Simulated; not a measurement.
**The antimonene monolayer under a gate**

Aim: charge, voltage and capacitance of the antimonene monolayer in a field-effect set-up.

Main program and level: unnamed code; plane-wave DFT, PBE-D3(BJ), built-in PAW (set soft_1); PAW set soft_1.

## (1) The starting structure

The cell holds 2 atoms: 2 Sb. Cell: a = 4.120 Å, b = 4.120 Å, c = 34.250 Å, α = 90.0°, β = 90.0°, γ = 120.0°. Vacuum lies along c.

## (2) Relaxing the slab

The starting cell is a guess, so the in-plane lattice and the atoms are relaxed first, with the slab cut off from its images along the normal.

input.yaml

```yaml
crystal:
  lattice:
    - [4.12, 0.0, 0.0]
    - [-2.06, 3.5680246636, 0.0]
    - [0.0, 0.0, 34.249999999]
  atoms:
    - { symbol: Sb, position: [0.6666666667, 0.3333333333, 0.4759124088] }
    - { symbol: Sb, position: [0.3333333333, 0.6666666667, 0.5240875912] }
  periodic: [true, true, false]
kpoints:
  mp_grid: { grid: [12, 12, 1] }
hamiltonian:
  xc: pbe
  dispersion: d3bj
  pseudopotentials: { kind: paw, paw: { folder: soft_1 } }
scf:
  occupations: { method: fermi_dirac, width: 0.05 }
  convergence: { dr2_threshold: 1.0e-09 }
relax:
  f_tol: 0.004
  max_steps: 90
  cell: {}
output:
  write_potential: true
  write_density: true
  volumetric_format: npy
```

Run with:

```
$ dft run input.yaml --threads 4 --pin off --max-ram 16384MiB --backend cpu --events-out ev --progress --plain --runs-dir out
```

Numbers of over 12 decimals in the logs are rounded to 6 here.

The log of the run:

```text
Warning: relax.cell: scf.convergence.dr2_threshold = 1e-9 eV is looser than the 1.47359501995e-10 eV advised for a relaxation that steers and ends on the stress (1e-10 eV for each atom of the cell: 2, times the square of relax.cell.stress_2d_tol = 0.05 N/m over 11.6 Å (the atoms' height at the walk's start and 5 Å past either face), 4.292e-2 GPa, over a crystal's default 0.05). What an SCF threshold leaves in a stress goes as its square root, and in the free energy as the threshold itself, and one threshold admits the most on a small cell: [figures from the program's tests cut] Set scf.convergence.dr2_threshold to 1.47359501995e-10 eV or tighter. [rest of the remark cut]
Engine: dft, aarch64-unknown-linux-gnu
Pseudopotentials: kind: paw
Pseudopotential: Sb, paw, valence charge 15, recommended cutoff 420 eV (normal), soft_1/Sb.paw
Functional definition: PBE
  parameter kappa = 0.804
  parameter beta = 0.066725
  exchange = pbe_x(kappa = kappa, mu = beta*pi^2/3)
  correlation = pbe_c(beta = beta)
Crystal: 2 atoms, lattice volume = 503.484 Å³
Basis set: ecut = 420 eV, 9751 PW (Γ), exchange–correlation on 60×60×480 points (8 copies of the dense FFT grid, shifted against one another)
Bands: 19, of which v1, the nominal top of the filled ones, is band 15 counted from 1 (14 counted from 0)
Symmetry: 12 space group operations
Space group: P-3m1 (ITA 164), of the structure as read, at distance tolerance 8.0e-5 Å
k-points: 19 of 144
Non-local potential: Sb, projectors of the file, l = 0: 2, l = 1: 2, l = 2: 2, l = 3: 1
PAW form: soft (Blöchl's): semilocal exchange-correlation on the pseudo side does not see the compensation charge
PAW one-centre angular grid: Sb, 590 points (default); XC on 64 Gauss nodes
Initial density: superposition of atomic densities (neutral atoms: chi_scale 0, normalization atom)
Initial wavefunctions: pseudopotential atomic-orbital guess
Functional: x = pbe(κ = 0.804, μ = 0.219515), c = pbe(β = 0.066725)
iter 1 solved again at ethr=7.92e-4 eV; its pass at ethr=3.10e-3 eV (dr2=2.37e-1 eV) is discarded
SCF iter   1: F=—  HF=-12969.483494 eV  |F-HF|=—  |Δ(HF+E_count)|=         —  Δρ=6.71e-3  dr2=2.39e-1  ethr=7.92e-4  ⟨swp⟩=2.0  Hψ=3542  notcnv=0
preconditioner: auto → Resta (q_TF=auto, 1.705 Å⁻¹)  ε∞=1.4  [insulator: Δε(μ)=1.349 eV  Ē_g=7.949 eV  σ=0.050 eV  W_gap=1.00  n_scr=18 (ndim 8)  ℏωp=5.2 eV  f_vac=0.810  D(μ)=0.00/eV (n_scr^D=0)  ε∞_Penn≈1.4  vacuum switching on, ρ_ref=4.6e-3 e/Å³]
SCF iter   2: F=—  HF=-12969.455284 eV  |F-HF|=—  |Δ(HF+E_count)|=   2.82e-2  Δρ=3.46e-3  dr2=5.34e-2  ethr=7.92e-4  ⟨swp⟩=3.2  Hψ=514  notcnv=0
SCF iter   3: F=—  HF=-12969.453212 eV  |F-HF|=—  |Δ(HF+E_count)|=   2.07e-3  Δρ=5.38e-4  dr2=9.21e-4  ethr=1.78e-4  ⟨swp⟩=4.4  Hψ=844  notcnv=0
SCF iter   4: F=—  HF=-12969.453100 eV  |F-HF|=—  |Δ(HF+E_count)|=   1.12e-4  Δρ=1.34e-4  dr2=7.65e-5  ethr=3.07e-6  ⟨swp⟩=2.8  Hψ=735  notcnv=0
SCF iter   5: F=—  HF=-12969.453119 eV  |F-HF|=—  |Δ(HF+E_count)|=   1.91e-5  Δρ=2.75e-5  dr2=2.81e-6  ethr=2.55e-7  ⟨swp⟩=3.8  Hψ=752  notcnv=0
SCF iter   6: F=—  HF=-12969.453137 eV  |F-HF|=—  |Δ(HF+E_count)|=   1.84e-5  Δρ=5.32e-6  dr2=1.38e-7  ethr=9.36e-9  ⟨swp⟩=3.6  Hψ=790  notcnv=0
SCF iter   7: F=—  HF=-12969.453138 eV  |F-HF|=—  |Δ(HF+E_count)|=   1.14e-7  Δρ=1.27e-6  dr2=1.18e-8  ethr=4.60e-10  ⟨swp⟩=2.9  Hψ=735  notcnv=0
SCF iter   8: F=-12969.453138 eV  HF=-12969.453138 eV  |F-HF|=4.37e-11  |Δ(HF+E_count)|=   1.24e-8  Δρ=1.38e-7  dr2=1.93e-10  ethr=3.33e-12  ⟨swp⟩=9.9  Hψ=3000  notcnv=0
SCF 1 converged in 8 iterations: F = -12969.453138 eV  dr2 = 1.93e-10
  greatest PAW one-centre occupation: 0.996 electrons in one spin orbital (limit 2), on the Sb atom at site 1 (counted from 0), in its partial waves of l = 2
relax step   1: F+E_penalty+E_count = -12969.45313760 eV  Δ(F+E_penalty+E_count) = +0.000e0 eV  max|allowed force component| = 1.607e-1 eV/Å  Δτ_max = 0.0000 Å  P = -0.631 N/m  Ω = 503.484 Å³  fix = [c, alpha, beta]  reactions: c -0.000 N/m  (8 SCF iters, accepted)
Crystal: 2 atoms, lattice volume = 497.983 Å³
Basis set: ecut = 420 eV, 9655 PW (Γ), exchange–correlation on 60×60×480 points (8 copies of the dense FFT grid, shifted against one another)
Initial density: handed on by an earlier stage of this run
Initial wavefunctions: those handed on with the density
iter 1 solved again at ethr=5.59e-6 eV; its pass at ethr=3.10e-3 eV (dr2=1.68e-3 eV) is discarded
SCF iter   1: F=—  HF=-12969.454589 eV  |F-HF|=—  |Δ(HF+E_count)|=         —  Δρ=4.27e-4  dr2=1.59e-3  ethr=5.59e-6  ⟨swp⟩=2.6  Hψ=2671  notcnv=0
preconditioner: auto → Resta (q_TF=auto, 1.708 Å⁻¹)  ε∞=1.4  [insulator: Δε(μ)=1.345 eV  Ē_g=7.950 eV  σ=0.050 eV  W_gap=1.00  n_scr=18 (ndim 8)  ℏωp=5.3 eV  f_vac=0.818  D(μ)=0.00/eV (n_scr^D=0)  ε∞_Penn≈1.4  vacuum switching on, ρ_ref=4.6e-3 e/Å³]
SCF iter   2: F=—  HF=-12969.454159 eV  |F-HF|=—  |Δ(HF+E_count)|=   4.30e-4  Δρ=2.26e-4  dr2=1.89e-4  ethr=5.30e-6  ⟨swp⟩=3.4  Hψ=745  notcnv=0
SCF iter   3: F=—  HF=-12969.454143 eV  |F-HF|=—  |Δ(HF+E_count)|=   1.60e-5  Δρ=5.68e-5  dr2=1.42e-5  ethr=6.31e-7  ⟨swp⟩=2.1  Hψ=465  notcnv=0
SCF iter   4: F=—  HF=-12969.454146 eV  |F-HF|=—  |Δ(HF+E_count)|=   2.94e-6  Δρ=9.25e-6  dr2=3.84e-7  ethr=4.74e-8  ⟨swp⟩=3.3  Hψ=754  notcnv=0
SCF iter   5: F=—  HF=-12969.454163 eV  |F-HF|=—  |Δ(HF+E_count)|=   1.69e-5  Δρ=1.96e-6  dr2=2.04e-8  ethr=1.28e-9  ⟨swp⟩=3.6  Hψ=739  notcnv=0
SCF iter   6: F=—  HF=-12969.454163 eV  |F-HF|=—  |Δ(HF+E_count)|=   9.88e-9  Δρ=5.59e-7  dr2=1.03e-9  ethr=6.80e-11  ⟨swp⟩=2.9  Hψ=726  notcnv=0
SCF iter   7: F=-12969.454163 eV  HF=-12969.454163 eV  |F-HF|=1.84e-10  |Δ(HF+E_count)|=   1.82e-9  Δρ=9.92e-8  dr2=4.86e-11  ethr=3.33e-12  ⟨swp⟩=11.9  Hψ=2576  notcnv=0
SCF 2 converged in 7 iterations: F = -12969.454163 eV  dr2 = 4.86e-11
  greatest PAW one-centre occupation: 0.995 electrons in one spin orbital (limit 2), on the Sb atom at site 1 (counted from 0), in its partial waves of l = 2
relax step   2: F+E_penalty+E_count = -12969.45416305 eV  Δ(F+E_penalty+E_count) = -1.025e-3 eV  max|allowed force component| = 2.884e-1 eV/Å  Δτ_max = 0.0209 Å  P = -0.052 N/m  Ω = 497.983 Å³  energy of the carried Pulay correction = +7.413e-5 eV  fix = [c, alpha, beta]  reactions: c -0.000 N/m  (7 SCF iters, accepted)
Crystal: 2 atoms, lattice volume = 494.750 Å³
iter 1 solved again at ethr=3.69e-6 eV; its pass at ethr=3.10e-3 eV (dr2=1.11e-3 eV) is discarded
SCF iter   1: F=—  HF=-12969.460459 eV  |F-HF|=—  |Δ(HF+E_count)|=         —  Δρ=3.36e-4  dr2=1.25e-3  ethr=3.69e-6  ⟨swp⟩=3.4  Hψ=2663  notcnv=0
preconditioner: auto → Resta (q_TF=auto, 1.710 Å⁻¹)  ε∞=1.4  [insulator: Δε(μ)=1.240 eV  Ē_g=7.919 eV  σ=0.050 eV  W_gap=1.00  n_scr=18 (ndim 8)  ℏωp=5.3 eV  f_vac=0.816  D(μ)=0.00/eV (n_scr^D=0)  ε∞_Penn≈1.4  vacuum switching on, ρ_ref=4.5e-3 e/Å³]
SCF iter   2: F=—  HF=-12969.460057 eV  |F-HF|=—  |Δ(HF+E_count)|=   4.02e-4  Δρ=1.80e-4  dr2=9.29e-5  ethr=3.69e-6  ⟨swp⟩=3.5  Hψ=754  notcnv=0
SCF iter   3: F=—  HF=-12969.460041 eV  |F-HF|=—  |Δ(HF+E_count)|=   1.57e-5  Δρ=6.63e-5  dr2=1.25e-5  ethr=3.10e-7  ⟨swp⟩=2.4  Hψ=510  notcnv=0
SCF iter   4: F=—  HF=-12969.460041 eV  |F-HF|=—  |Δ(HF+E_count)|=   3.73e-8  Δρ=6.56e-6  dr2=1.58e-7  ethr=4.16e-8  ⟨swp⟩=2.4  Hψ=618  notcnv=0
SCF iter   5: F=—  HF=-12969.460058 eV  |F-HF|=—  |Δ(HF+E_count)|=   1.71e-5  Δρ=1.48e-6  dr2=9.55e-9  ethr=5.25e-10  ⟨swp⟩=2.8  Hψ=701  notcnv=0
SCF iter   6: F=-12969.460058 eV  HF=-12969.460058 eV  |F-HF|=1.06e-10  |Δ(HF+E_count)|=  2.24e-10  Δρ=2.48e-7  dr2=2.70e-10  ethr=3.33e-12  ⟨swp⟩=12.3  Hψ=2796  notcnv=0
SCF 3 converged in 6 iterations: F = -12969.460058 eV  dr2 = 2.70e-10
relax step   3: F+E_penalty+E_count = -12969.46005835 eV  Δ(F+E_penalty+E_count) = -5.895e-3 eV  max|allowed force component| = 2.842e-2 eV/Å  Δτ_max = 0.0167 Å  P = -0.144 N/m  Ω = 494.750 Å³  energy of the carried Pulay correction = +1.181e-4 eV  fix = [c, alpha, beta]  reactions: c -0.000 N/m  (6 SCF iters, accepted)
[...]
relax step   4: F+E_penalty+E_count = -12969.46074306 eV  Δ(F+E_penalty+E_count) = -6.847e-4 eV  max|allowed force component| = 8.650e-3 eV/Å  Δτ_max = 0.0045 Å  P = -0.042 N/m  Ω = 491.508 Å³  energy of the carried Pulay correction = +1.624e-4 eV  fix = [c, alpha, beta]  reactions: c -0.000 N/m  (6 SCF iters, accepted)
[...]
relax step   5: F+E_penalty+E_count = -12969.46078506 eV  Δ(F+E_penalty+E_count) = -4.200e-5 eV  max|allowed force component| = 7.985e-4 eV/Å  Δτ_max = 0.0002 Å  P = -0.003 N/m  Ω = 490.722 Å³  energy of the carried Pulay correction = +1.732e-4 eV  fix = [c, alpha, beta]  reactions: c -0.000 N/m  (4 SCF iters, accepted)
Initial wavefunctions: pseudopotential atomic-orbital guess (no wavefunctions were taken with the density)
iter 1 solved again at ethr=1.14e-6 eV; its pass at ethr=3.10e-3 eV (dr2=3.41e-4 eV) is discarded
SCF iter   1: F=—  HF=-12969.460599 eV  |F-HF|=—  |Δ(HF+E_count)|=         —  Δρ=1.13e-5  dr2=2.94e-7  ethr=1.14e-6  ⟨swp⟩=4.9  Hψ=4193  notcnv=0
eigensolver tolerance schedule: the retry pair's looser diagonalisation over-reported the residual by 1159.43 of it (diagonalisation noise at 0.74 of the residual, at the tolerance the schedule requests for it); recorded, not acted on — ethr = c·dr2/N_el stays at c = 1.0e-1
SCF iter   2: F=—  HF=-12969.460617 eV  |F-HF|=—  |Δ(HF+E_count)|=   1.86e-5  Δρ=4.33e-6  dr2=3.74e-8  ethr=9.80e-10  ⟨swp⟩=4.3  Hψ=1017  notcnv=0
SCF iter   3: F=—  HF=-12969.460617 eV  |F-HF|=—  |Δ(HF+E_count)|=   1.71e-9  Δρ=2.03e-6  dr2=4.87e-9  ethr=1.25e-10  ⟨swp⟩=2.8  Hψ=685  notcnv=0
SCF iter   4: F=-12969.460617 eV  HF=-12969.460617 eV  |F-HF|=2.58e-10  |Δ(HF+E_count)|=   3.82e-9  Δρ=4.22e-7  dr2=3.31e-10  ethr=3.33e-12  ⟨swp⟩=17.3  Hψ=3268  notcnv=0
SCF 6 converged in 4 iterations: F = -12969.460617 eV  dr2 = 3.31e-10
relax step   6: F+E_penalty+E_count = -12969.46061745 eV  Δ(F+E_penalty+E_count) = +1.676e-4 eV  max|allowed force component| = 6.532e-4 eV/Å  Δτ_max = 0.0000 Å  P = -0.004 N/m  Ω = 490.722 Å³  fix = [c, alpha, beta]  reactions: c -0.000 N/m  stress off target by 3.66e-3 N/m on what of the cell is left free  SCF on the basis re-selected at this cell (its energy is not comparable with the rows above)  (4 SCF iters)
basis re-selected at this cell: Δ(F+E_penalty+E_count) = +1.676e-4 eV, ΔP = -0.000 N/m vs the last step (what re-selecting the basis moved, of the pressure what is left beyond the Pulay correction that the steps carried, after the strain that the cell walked since its last selection, with what the two solves' SCF thresholds leave and, on support functions, any second-order correction that the steps lacked; it is no m [...]
SCF converged after 4 iterations
Free energy (F): -12969.460617 eV
Harris-Foulkes:  -12969.460617 eV  (|F-HF|=2.58e-10)
Internal energy: -12969.460617 eV  (E = F + TS)
E sigma→0 (E₀):  -12969.460617 eV
Entropy (-TS):   -0.000001 eV (-0.000 meV/atom)
Fermi energy:    -4.134506 eV
--- Per-component energies (eV) ---
  E_band       = -757.492991
  E_kinetic    = 324.301070
  E_local      = -45644.685139  (includes V_loc(G=0)·N_el)
  E_nonlocal   = 779.464923
  E_hartree    = 22338.727555
  E_xc         = -196.608358
  E_vxc        = -179.912565  (∫ρ·V_xc dr)
  E_paw        = -9087.239077  (= ΣΔE_a)
  E_vpaw       = -714.117934  (= ΣTr[D̂ρ^β])
  E_aug_tail   = 0.000275  (compensation charges beyond the density's cutoff)
  E_ewald      = 18517.051413
  E_disp       = -0.473279  (pairwise vdW)
  E_smearing   = -0.000001  (= −TS)
  E_closure    = 0.000000  (closes the sum)
  Σ components = -12969.460617   (vs F -12969.460617, Δ=0.00e0)
--- Forces (eV/Å), atoms counted from 1 ---
  atom   1  Sb     0.00000000    -0.00000000     0.00065319
  atom   2  Sb    -0.00000000     0.00000000    -0.00065319
  max |Σ_I F_I| component: 9.25e-18 eV/Å
--- 2D stress c σ (N/m, compression-positive) ---
       -0.003658      -0.000000       0.000000
       -0.000000      -0.003658       0.000000
        0.000000       0.000000      -0.000000
  P = ½ c Tr σ = -0.0037 N/m
--- Band table (eV; the first three rows and the last of 19) ---
  k-point 0: bands = [... 11 lower, -11.1823, -5.5093, -4.6930, -4.6930, -3.0259, -1.9098, -1.9098, -0.5433]
  k-point 1: bands = [... 11 lower, -11.1721, -5.4736, -5.4403, -4.8717, -2.5611, -1.9875, -1.7425, -0.4336]
  k-point 2: bands = [... 11 lower, -11.1751, -6.5628, -5.3957, -5.2662, -2.9508, -1.4263, -1.3758, -0.1786]
  k-point 18: bands = [... 11 lower, -13.2786, -8.3762, -6.6496, -6.6496, -3.3739, -1.2022, -1.2022, 1.8367]
  the weakly bound empty levels are not read free of the cell's end (no_gap_told)
--- Relaxed structure (5 steps of the walk, 5 accepted, 1 SCFs on fresh bases) ---
  F+E_penalty+E_count = -12969.46061745 eV   max|allowed force component| = 6.532e-4 eV/Å   (the final SCF, on the basis selected at the relaxed cell)
  cell:  # Å, volume = 490.7223 Å³
    - [4.067451, 0, 0]
    - [-2.033725, 3.522516, 0]
    - [0, 0, 34.249999999]
  atoms:
    - { symbol: Sb, position: [0.666667, 0.333333, 0.475900] }
    - { symbol: Sb, position: [0.333333, 0.666667, 0.524100] }
```

Run time: 15 s. Hardware: 4 threads of Arm Neoverse V1, shared host; peak memory 0.79 GiB.

Relaxation path:

| step | energy less that of the first step (eV) | largest force component (eV/Å) | volume (Å³) |
| --- | --- | --- | --- |
| 1 | 0.0000 | 0.1607 | 503.48 |
| 2 | -0.0010 | 0.2884 | 497.98 |
| 3 | -0.0069 | 0.0284 | 494.75 |
| 4 | -0.0076 | 0.0086 | 491.51 |
| 5 | -0.0076 | 0.0008 | 490.72 |
| 6* | -0.0075 | 0.0007 | 490.72 |

Relaxation steps marked * repeat the geometry before them on a plane-wave basis chosen anew for their cell, so energy and pressure can jump there.

The run keeps the 12 symmetry operations that it works with, so distortions that break them were not tested.

```csv
cell as run,before,after,change
a (Å),4.120,4.067,-1.3 %
b (Å),4.120,4.067,-1.3 %
```

Final coordinates:

```xyz
2
Lattice="4.0675 0.0000 0.0000 -2.0337 3.5225 0.0000 0.0000 0.0000 34.2500" Properties=species:S:1:pos:R:3
Sb    2.0337    1.1742   16.2996
Sb    0.0000    2.3483   17.9504
```

The lattice constant a goes from 4.120 to 4.067 Å.

(Continued in part 2 of 4.)

[Logs are printed without paths, hosts, clocks, repeated set-up lines and the standing remarks that a program may print on its own settings, such as how far it seeks lower states.]

[Hosts, paths, dates, database ids (printed as entryN), source tags and the programs' standing remarks are cut or masked in the printed files.]

[Maps of the electrostatic potential energy from the program leave out the sawtooth potential of an applied field or a dipole correction, so their vacuum need not be flat; planar profiles and work functions include it.]
